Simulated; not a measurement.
# 3-layer honeycomb GeSe (AB) in a perpendicular field, part 2 of 3

What dipole does a perpendicular field induce in the 3-layer honeycomb GeSe (AB), and does the gap follow? A positive field points along +c.

Plane-wave DFT, PBE-D3(BJ), built-in PAW (set soft_1); PAW set soft_1 (the session's first sound run).

So far. Step 2 (Relaxing the slab): The lattice constant a goes from 3.670 to 3.663 Å.

### 3. Atoms held, field 0

A sawtooth potential applies the field, turning back in the middle of the vacuum. With the dipole correction the typed value is the field outside the slab. The induced dipole is small, so the SCF threshold is tight.

The cell differs from the one that the last finished run ended in (c 51.850 → 28.852 Å).

The input, input.yaml:

```yaml
crystal:
  lattice:
    - [3.6632447125, 0.0, 0.0]
    - [-1.8316223563, 3.1724629813, 0.0]
    - [0.0, 0.0, 28.8524655026]
  atoms:
    - { symbol: Se, position: [0.6666666667, 0.3333333333, 0.3119317481] }
    - { symbol: Ge, position: [0.3333333333, 0.6666666667, 0.3615901255] }
    - { symbol: Se, position: [0.0, 0.0, 0.4598131541] }
    - { symbol: Ge, position: [0.6666666667, 0.3333333333, 0.5097868819] }
    - { symbol: Se, position: [0.6666666667, 0.3333333333, 0.6379257521] }
    - { symbol: Ge, position: [0.3333333333, 0.6666666667, 0.6880682519] }
kpoints:
  mp_grid: { grid: [18, 18, 1] }
  band_path:
    path: [[0, 0, 0], [0.5, 0, 0], [0.33333333, 0.33333333, 0], [0, 0, 0]]
    npoints: 16
hamiltonian:
  xc: pbe
  dispersion: d3bj
  pseudopotentials: { kind: paw, paw: { folder: soft_1 } }
scf:
  occupations: { method: fermi_dirac, width: 0.02585 }
  convergence: { dr2_threshold: 1.0e-10 }
efield:
  axis: 3
  dipole_correction: true
  ramp_position: 0.97
  ramp_width: 0.06
  amplitude: 0
output:
  dos: { projected: true, e_range: [-6, 5] }
  bader: true
  write_potential: true
  write_density: true
  volumetric_format: npy
  elf: true
```

Started as:

```sh
dft run input.yaml --threads 4 --pin off --max-ram 6144MiB --backend cpu --events-out ev --progress --plain --runs-dir out
```

Numbers of over 12 decimals in the logs are rounded to 6 here.

What it wrote:

```text
[...]
Crystal: 6 atoms, lattice volume = 335.309 Å³
Basis set: ecut = 420 eV, 6505 PW (Γ)
Bands: 54, of which v1, the nominal top of the filled ones, is band 45 counted from 1 (44 counted from 0)
Symmetry: 6 space group operations
[...]
k-points: 37 of 324 (time reversal used)
[...]
SCF iter   1: F=—  HF=-29295.180203 eV  |F-HF|=—  |Δ(HF+E_count)|=         —  Δρ=1.77e-2  dr2=1.82e0  ethr=2.01e-3  p=-0.000 e·Å  D=-1.92e-6 V/Å  ΔV_dip=0.00 eV  dr2_dipole=4.01e-1  V_vac-E_F(+/−)=5.02/5.02 eV  ⟨swp⟩=1.2  Hψ=10368  notcnv=0
efield: sawtooth ramp at fractional position 0.9700 (set: `efield.ramp_position`, or a place that a band, a saddle search or an elastic batch's reference lends), width 0.0600; the density the first Hamiltonian is built on has a dipole p = -0.000 e·Å; the dipole correction subtracts the counter field D = -1.92e-6 V/Å, which shifts the + side's vacuum level by +0.00 eV against the − side's; the planar-averaged density in the ramp window peaks in size at 6.2e-6 e/Å³
[...]
SCF iter   2: F=—  HF=-29295.504342 eV  |F-HF|=—  |Δ(HF+E_count)|=   3.24e-1  Δρ=1.43e-2  dr2=2.65e1  ethr=2.01e-3  p=0.251 e·Å  D=1.35e-1 V/Å  ΔV_dip=-3.91 eV  dr2_dipole=1.82e1  V_vac-E_F(+/−)=2.90/6.81 eV  ⟨swp⟩=4.4  Hψ=5075  notcnv=0  defer=65  recentre
[...]
SCF iter  16: F=-29294.871452 eV  HF=-29294.871452 eV  |F-HF|=8.37e-11  |Δ(HF+E_count)|=  1.06e-10  Δρ=5.58e-8  dr2=1.79e-11  ethr=1.00e-12  p=0.093 e·Å  D=5.02e-2 V/Å  ΔV_dip=-1.45 eV  dr2_dipole=1.59e-12  V_vac-E_F(+/−)=3.61/5.05 eV  ⟨swp⟩=10.6  Hψ=5880  notcnv=0
SCF 1 converged in 16 iterations: F = -29294.871452 eV  dr2 = 1.79e-11
[...]
NSCF: frozen V_eff on 49 k-points
efield: sawtooth ramp at fractional position 0.9700 (kept from the solve that this one continues, or follows in the run), width 0.0600; the density the first Hamiltonian is built on has a dipole p = 0.093 e·Å; the dipole correction subtracts the counter field D = 5.02e-2 V/Å, which shifts the + side's vacuum level by -1.45 eV against the − side's; the planar-averaged density in the ramp window peaks in size at 6.3e-6 e/Å³
WARN: The output density's exchange-correlation potential varies sharply where the density is thin. Do not read a vacuum level from v_tot or v_xc, or from such a field of the output density. On a cell that repeats whose density bears no net charge and no dipole along the vacuum's axis use v_es (v_loc + v_h of the components); under efield.dipole_correction with no amplitude use v_es + v_field, which holds any externa [...]
SCF converged after 16 iterations
Free energy (F): -29294.871452 eV
[...]
Internal energy: -29294.871442 eV  (E = F + TS)
E sigma→0 (E₀):  -29294.871447 eV
Entropy (-TS):   -0.000010 eV (-0.002 meV/atom)
Fermi energy:    1.210093 eV
Dipole field:    D = 0.050220 V/Å  (p = 0.093060 e·Å, saw-weighted, corrected)
Work function:   Φ+ = 3.6055 eV   Φ− = 5.0545 eV
Levels:          The Fermi level and band energies are counted from a zero that moves with the ramp; work functions are not
[...]
--- Band table (eV; the first three rows and the last of 37) ---
  k-point 0: bands = [... 41 lower, -0.5082, 0.1041, 0.1041, 0.8345, 1.7200, 2.3691, 3.4339, 3.8264, ... 5 higher]
  k-point 1: bands = [... 41 lower, -0.4822, -0.2494, 0.0433, 0.9360, 1.9607, 2.5872, 3.5221, 3.7278, ... 5 higher]
  k-point 2: bands = [... 41 lower, -0.7384, -0.4294, -0.1214, 0.9867, 2.2998, 2.7986, 3.6037, 3.6712, ... 5 higher]
  k-point 36: bands = [... 41 lower, -1.9468, -1.7164, -1.2069, -0.8350, 1.7157, 2.2111, 2.6814, 3.5699, ... 5 higher]
--- Bader charges: 6 sites ---
  site symbol  charge [e]  shift [e]
     0     Se     -0.5594     0.0005
     1     Ge      0.5899     0.0005
     2     Se     -0.5734     0.0004
     3     Ge      0.5565     0.0004
     4     Se     -0.5688     0.0004
     5     Ge      0.5552     0.0004
  estimated error of the sums over rays = 2.9e-4 e
```

The job ended after 53 s (4 threads of Arm Neoverse V1, shared host; peak memory 1.1 GiB; 3.5 min of CPU time).

The column dr2 measures how far the density is from self-consistency, as an energy; F and HF (Harris–Foulkes) agree once it is small.

This step gave:

```
dipole along the normal            : 0.09306 e·Å
gap along the path                 : 0.4119 eV
smallest direct gap along the path : 0.8854 eV
step between the vacuum levels     : -1.449 eV
ionisation energy, upper face      : 3.818 eV
electron affinity, upper face      : 3.406 eV
ionisation energy, lower face      : 5.267 eV
gap, the smaller of path and mesh  : 0.4119 eV
```

Running mean over a fixed 2.7 Å (it still follows the layers) of the planar mean; the ramp of the sawtooth is left out. Table of electron's electrostatic potential energy less the Fermi level by z:

```tsv
z (Å)	electron's electrostatic potential energy less the Fermi level (eV)
4	5.05
5	5.05
6	5.01
7	4.20
8	1.52
9	-2.09
10	-3.59
11	-1.59
12	-0.403
13	-1.88
14	-4.31
15	-2.66
16	0.546
17	1.21
18	-1.65
19	-4.59
20	-3.43
21	-0.102
22	2.92
23	3.55
24	3.60
25	3.61
```

The density of states has structure finer than the step of the table below, so its rows give means over 0.2 eV, whole bins alone (the curve runs from -6 to 2.19 eV). Peaks (eV: height): -4.79: 8.63, -3.85: 16.6, -3.24: 9.26, -2.44: 9.80, -1.56: 8.20, 1.00: 11.4, 2.05: 9.97.

The density of states by energy, zero at the Fermi level of the run, which the smearing sets inside the gap; means over each step:

```tsv
energy (eV)	density of states (states/eV a cell)
-5.8	0
-5.6	0.254
-5.4	0.541
-5.2	1.96
-5.0	5.08
-4.8	5.65
-4.6	2.94
-4.4	2.88
-4.2	3.24
-4.0	3.82
-3.8	6.75
-3.6	3.86
-3.4	3.45
-3.2	5.22
-3.0	4.20
-2.8	5.39
-2.6	5.23
-2.4	7.11
-2.2	3.55
-2.0	2.53
-1.8	2.91
-1.6	5.41
-1.4	1.96
-1.2	1.57
-1.0	1.03
-0.8	0.850
-0.6	0.757
-0.4	0.849
-0.2	0.787
0.0	0
0.2	0.401
0.4	1.51
0.6	2.52
0.8	4.58
1.0	5.60
1.2	2.63
1.4	1.61
1.6	1.84
1.8	2.33
2.0	5.79
```

Projected DOS per atom over height of the atomic layer and energy from the Fermi level. Layers: Se Ge Se Ge Se Ge from below.

Ten even steps from '_' (0.00 states/eV) to '@' (1.59 states/eV), each cell a mean:
```
==%%::++::++
......--____
__..::==::--
....--**++@@
____....::++
____________
....________
....________
::::________
**--....____
**====--::::
==::==::::..
##--%%**%%**
==::++::%%**
@@--**::==..
++::++::++::
%%==##--++::
....==..##::
::::%%==++::
____==::@@++
________....
____________
```
Columns: height of the atomic layer (Å) from 9 to 19.9 (not evenly spaced); rows upwards: energy from the Fermi level (eV) from -5.96 to 2.14.

Electronic bands along the path, in eV, zero at the Fermi level of the run, which the smearing sets inside the gap:

```tsv
point	band 42	band 43	band 44	band 45	band 46	band 47	band 48	band 49
Γ	-1.72	-1.11	-1.11	-0.38	0.51	1.16	2.22	2.62
halfway	-2.38	-1.93	-1.63	-0.75	0.47	1.08	1.86	2.75
M	-3.12	-2.82	-2.52	-1.66	0.42	0.62	1.73	1.91
halfway	-3.24	-2.91	-2.53	-1.66	0.86	1.00	2.07	2.33
K	-3.16	-2.93	-2.42	-2.05	0.51	1.00	1.47	2.36
halfway	-2.79	-2.30	-1.58	-0.73	1.07	1.51	2.31	2.48
Γ	-1.72	-1.11	-1.11	-0.38	0.51	1.16	2.22	2.62
```

ELF in the ca plane at fractional y = 0.333, with atoms of Se and Ge within 0.2 Å of it. It is the smooth field of the valence electrons, not physical close to the nuclei.

Values, 6 rows by 16 columns, each cell a mean:
```
0.00 0.00 0.00 0.00 0.03 0.31 0.75 0.74 0.54 0.19 0.09 0.37 0.42 0.56 0.45 0.44
0.00 0.00 0.00 0.00 0.06 0.50 0.83 0.37 0.56 0.08 0.02 0.14 0.28 0.46 0.54 0.58
0.00 0.00 0.00 0.00 0.05 0.47 0.82 0.51 0.57 0.10 0.03 0.17 0.30 0.48 0.52 0.56
0.00 0.00 0.00 0.00 0.02 0.21 0.63 0.71 0.50 0.28 0.14 0.48 0.46 0.53 0.36 0.35
0.00 0.00 0.00 0.00 0.00 0.02 0.11 0.26 0.36 0.47 0.27 0.68 0.50 0.18 0.06 0.05
0.00 0.00 0.00 0.00 0.00 0.04 0.24 0.40 0.39 0.44 0.24 0.65 0.50 0.29 0.12 0.11
```
Columns run along c (16.0 Å, from fractional 0.06 to 0.61 of the cell), rows up along a (3.7 Å). Atoms in or near the plane, at fractional coordinates: Se at (0.31, 0.67), Ge at (0.51, 0.67).

Valence density in the ca plane at fractional y = 0.333, with atoms of Se and Ge within 0.2 Å of it. It is the smooth field of the valence electrons, not physical close to the nuclei.

Ten steps, logarithmic in the rise over the least value, from '0' (0 e/Å³) to '9' (35 e/Å³), each cell a mean:
```
00000000000000000011221100000000111111000000
00000000000000000123532100000000012442100001
00000000000000000137973100000000014895100001
00000000000000000137973100000000014895200001
00000000000000000124642100000000012553100001
00000000000000000012221100000000111121000000
00000000000000000001111110000001111100000000
00000000000000000000000111000011111000000000
00000000000000000000000111000011111000000000
00000000000000000000111110000001111000000000
```
Columns run along c (16.0 Å, from fractional 0.06 to 0.61 of the cell), rows up along a (3.7 Å). Atoms in or near the plane, at fractional coordinates: Se at (0.31, 0.67), Ge at (0.51, 0.67).

Electrostatic potential energy in the ca plane at fractional y = 0.333, with atoms of Se and Ge within 0.2 Å of it. With pseudopotentials it is smooth inside the atoms' cores, unlike the true potential.

Ten even steps from '0' (-19 eV) to '9' (6 eV), each cell a mean:
```
99999999999999999974346788899988875335799998
99999999999999999731213789999998851000589986
99999999999999999616961689999998730000379984
99999999999999999617961689999998730000379984
99999999999999999722412789999998750000589986
99999999999999999863236788999998874224789998
99999999999999999988777777899987777777899999
99999999999999999999887656889876678888999999
99999999999999999999987656889876568888999999
99999999999999999998887767899987777778899999
```
Columns run along c (16.0 Å, from fractional 0.06 to 0.61 of the cell; values clipped at the 3rd and 97th percentile), rows up along a (3.7 Å). Atoms in or near the plane, at fractional coordinates: Se at (0.31, 0.67), Ge at (0.51, 0.67).

The gap is 0.41 eV, with the valence edge 3.82 eV and the conduction edge 3.41 eV under the upper vacuum level.

### 4. Atoms held, field 0.1 V/Å

input.yaml, as its differences from that of step 3:

```diff
@@ -27,8 +27,6 @@
   dipole_correction: true
-  ramp_position: 0.97
-  ramp_width: 0.06
-  amplitude: 0
+  ramp_position: 0.9619
+  ramp_width: 0.0762
+  amplitude: 0.1
 output:
-  dos: { projected: true, e_range: [-6, 5] }
-  bader: true
   write_potential: true
@@ -36,2 +34 @@
   volumetric_format: npy
-  elf: true
```

What it wrote:

```text
[...]
Crystal: 6 atoms, lattice volume = 335.309 Å³
Basis set: ecut = 420 eV, 6505 PW (Γ)
Bands: 54, of which v1, the nominal top of the filled ones, is band 45 counted from 1 (44 counted from 0)
Symmetry: 6 space group operations
[...]
k-points: 37 of 324 (time reversal used)
[...]
k-point 0: bands = [... 41 lower, -0.5254, 0.0525, 0.0525, 0.8004, 1.7842, 2.3645, 3.3910, 3.8955, ... 5 higher]
  k-point 1: bands = [... 41 lower, -0.4795, -0.2995, -0.0083, 0.9004, 2.0288, 2.5820, 3.4813, 3.7962, ... 5 higher]
  k-point 2: bands = [... 41 lower, -0.7559, -0.4158, -0.1728, 0.9491, 2.3754, 2.7936, 3.5850, 3.7212, ... 5 higher]
  k-point 36: bands = [... 41 lower, -1.9970, -1.6425, -1.2219, -0.8825, 1.7868, 2.1954, 2.6398, 3.6152, ... 5 higher]
[key lines of the parts left out:]
SCF converged after 16 iterations
Free energy (F): -29294.884692 eV
Fermi energy:    1.213448 eV
Dipole field:    D = 0.092635 V/Å  (p = 0.171657 e·Å, saw-weighted, corrected)
```

It took 39 s on 4 threads; peak memory 1.1 GiB; 2.6 min of CPU time.

The dipole is 0.172 e·Å, 0.0786 e·Å from its value without field, and the gap 0.493 eV.

### 5. Atoms held, field -0.1 V/Å

input.yaml, as its differences from that of step 4:

```diff
@@ -29,3 +29,3 @@
   ramp_width: 0.0762
-  amplitude: 0.1
+  amplitude: -0.1
 output:
```

What it wrote:

```text
[...]
Crystal: 6 atoms, lattice volume = 335.309 Å³
Basis set: ecut = 420 eV, 6505 PW (Γ)
Bands: 54, of which v1, the nominal top of the filled ones, is band 45 counted from 1 (44 counted from 0)
Symmetry: 6 space group operations
[...]
k-points: 37 of 324 (time reversal used)
[...]
k-point 0: bands = [... 41 lower, -0.4934, 0.1517, 0.1517, 0.8651, 1.6551, 2.3746, 3.4733, 3.7587, ... 5 higher]
  k-point 1: bands = [... 41 lower, -0.4845, -0.2020, 0.0907, 0.9685, 1.8916, 2.5929, 3.5577, 3.6626, ... 5 higher]
  k-point 2: bands = [... 41 lower, -0.7235, -0.4401, -0.0741, 1.0217, 2.2235, 2.8022, 3.5643, 3.6763, ... 5 higher]
  k-point 36: bands = [... 41 lower, -1.9007, -1.7881, -1.1935, -0.7913, 1.6460, 2.2242, 2.7195, 3.5197, ... 5 higher]
[key lines of the parts left out:]
SCF converged after 17 iterations
Free energy (F): -29294.866095 eV
Fermi energy:    1.201866 eV
Dipole field:    D = 0.007540 V/Å  (p = 0.013972 e·Å, saw-weighted, corrected)
```

The job ended after 40 s (4 threads; peak memory 1.1 GiB).

The dipole is 0.0140 e·Å, -0.0791 e·Å from its value without field, and the gap 0.325 eV.

### 6. Atoms held, field 0.2 V/Å

input.yaml, as its differences from that of step 5:

```diff
@@ -29,3 +29,3 @@
   ramp_width: 0.0762
-  amplitude: -0.1
+  amplitude: 0.2
 output:
```

What it wrote:

```text
[...]
Crystal: 6 atoms, lattice volume = 335.309 Å³
Basis set: ecut = 420 eV, 6505 PW (Γ)
Bands: 54, of which v1, the nominal top of the filled ones, is band 45 counted from 1 (44 counted from 0)
Symmetry: 6 space group operations
[...]
k-points: 37 of 324 (time reversal used)
[...]
k-point 0: bands = [... 41 lower, -0.5447, -0.0022, -0.0022, 0.7637, 1.8454, 2.3626, 3.3456, 3.9640, ... 5 higher]
  k-point 1: bands = [... 41 lower, -0.4770, -0.3497, -0.0629, 0.8626, 2.0936, 2.5789, 3.4372, 3.8656, ... 5 higher]
  k-point 2: bands = [... 41 lower, -0.7753, -0.3988, -0.2272, 0.9095, 2.4482, 2.7890, 3.5480, 3.7869, ... 5 higher]
  k-point 36: bands = [... 41 lower, -2.0505, -1.5675, -1.2378, -0.9330, 1.8583, 2.1776, 2.5959, 3.6533, ... 5 higher]
[key lines of the parts left out:]
SCF converged after 16 iterations
Free energy (F): -29294.905773 eV
Fermi energy:    1.210027 eV
Dipole field:    D = 0.134872 V/Å  (p = 0.249923 e·Å, saw-weighted, corrected)
```

Elapsed: 39 s, on 4 threads; peak memory 1.1 GiB.

The dipole is 0.250 e·Å, 0.157 e·Å from its value without field, and the gap 0.562 eV.

### 7. Single point, field -0.2 V/Å

input.yaml, as its differences from that of step 6:

```diff
@@ -29,3 +29,3 @@
   ramp_width: 0.0762
-  amplitude: 0.2
+  amplitude: -0.2
 output:
```

What it wrote:

```text
[...]
Crystal: 6 atoms, lattice volume = 335.309 Å³
Basis set: ecut = 420 eV, 6505 PW (Γ)
Bands: 54, of which v1, the nominal top of the filled ones, is band 45 counted from 1 (44 counted from 0)
Symmetry: 6 space group operations
[...]
k-points: 37 of 324 (time reversal used)
[...]
k-point 0: bands = [... 41 lower, -0.4825, 0.1929, 0.1929, 0.8900, 1.5928, 2.3791, 3.5073, 3.6955, ... 5 higher]
  k-point 1: bands = [... 41 lower, -0.4872, -0.1603, 0.1320, 0.9958, 1.8245, 2.5972, 3.5729, 3.6162, ... 5 higher]
  k-point 2: bands = [... 41 lower, -0.7124, -0.4491, -0.0330, 1.0521, 2.1493, 2.8028, 3.5021, 3.6994, ... 5 higher]
  k-point 36: bands = [... 41 lower, -1.8610, -1.8554, -1.1827, -0.7535, 1.5802, 2.2337, 2.7524, 3.4679, ... 5 higher]
[key lines of the parts left out:]
SCF converged after 17 iterations
Free energy (F): -29294.868685 eV
Fermi energy:    1.190373 eV
Dipole field:    D = -0.035602 V/Å  (p = -0.065972 e·Å, saw-weighted, corrected)
```

Run time: 41 s. Hardware: 4 threads; peak memory 1.1 GiB.

The dipole is -0.0660 e·Å, -0.159 e·Å from its value without field, and the gap 0.241 eV.

### 8. Atoms held, field 0.35 V/Å

input.yaml, as its differences from that of step 7:

```diff
@@ -27,6 +27,8 @@
   dipole_correction: true
-  ramp_position: 0.9619
-  ramp_width: 0.0762
-  amplitude: -0.2
+  ramp_position: 0.9416
+  ramp_width: 0.1169
+  amplitude: 0.35
 output:
+  dos: { projected: true, e_range: [-6, 5] }
+  bader: true
   write_potential: true
@@ -34 +36,2 @@
   volumetric_format: npy
+  elf: true
```

What it wrote:

```text
[...]
Crystal: 6 atoms, lattice volume = 335.309 Å³
Basis set: ecut = 420 eV, 6505 PW (Γ)
Bands: 54, of which v1, the nominal top of the filled ones, is band 45 counted from 1 (44 counted from 0)
Symmetry: 6 space group operations
[...]
k-points: 37 of 324 (time reversal used)
[...]
k-point 36: bands = [... 41 lower, -2.1356, -1.4545, -1.2631, -1.0133, 1.9636, 2.1473, 2.5271, 3.6925, ... 5 higher]
--- Bader charges: 6 sites ---
  site symbol  charge [e]  shift [e]
     0     Se     -0.5817     0.0005
     1     Ge      0.5979     0.0005
     2     Se     -0.5832     0.0004
     3     Ge      0.5710     0.0004
     4     Se     -0.5832     0.0004
     5     Ge      0.5793     0.0004
  estimated error of the sums over rays = 3.0e-4 e
[key lines of the parts left out:]
SCF converged after 15 iterations
Free energy (F): -29294.952040 eV
Fermi energy:    1.189386 eV
Dipole field:    D = 0.198004 V/Å  (p = 0.366909 e·Å, saw-weighted, corrected)
```

Run time: 51 s. Hardware: 4 threads; peak memory 1.1 GiB; 3.3 min of CPU time.

The dipole is 0.367 e·Å, 0.274 e·Å from its value without field, and the gap 0.643 eV.

(Part 2 of 3 ends here.)

[Logs are printed without paths, hosts, clocks, repeated set-up lines and the standing remarks that a program may print on its own settings, such as how far it seeks lower states.]

[Hosts, paths, dates, database ids (printed as entryN), source tags and the programs' standing remarks are cut or masked in the printed files.]

[Maps of the electrostatic potential energy from the program leave out the sawtooth potential of an applied field or a dipole correction, so their vacuum need not be flat; planar profiles and work functions include it.]

[The density of states shown here was stored with 400 of the rows of the run's finer table, so its peaks can read low, often by over a quarter, or be missed, and its means over a window can be off by a tenth or more.]
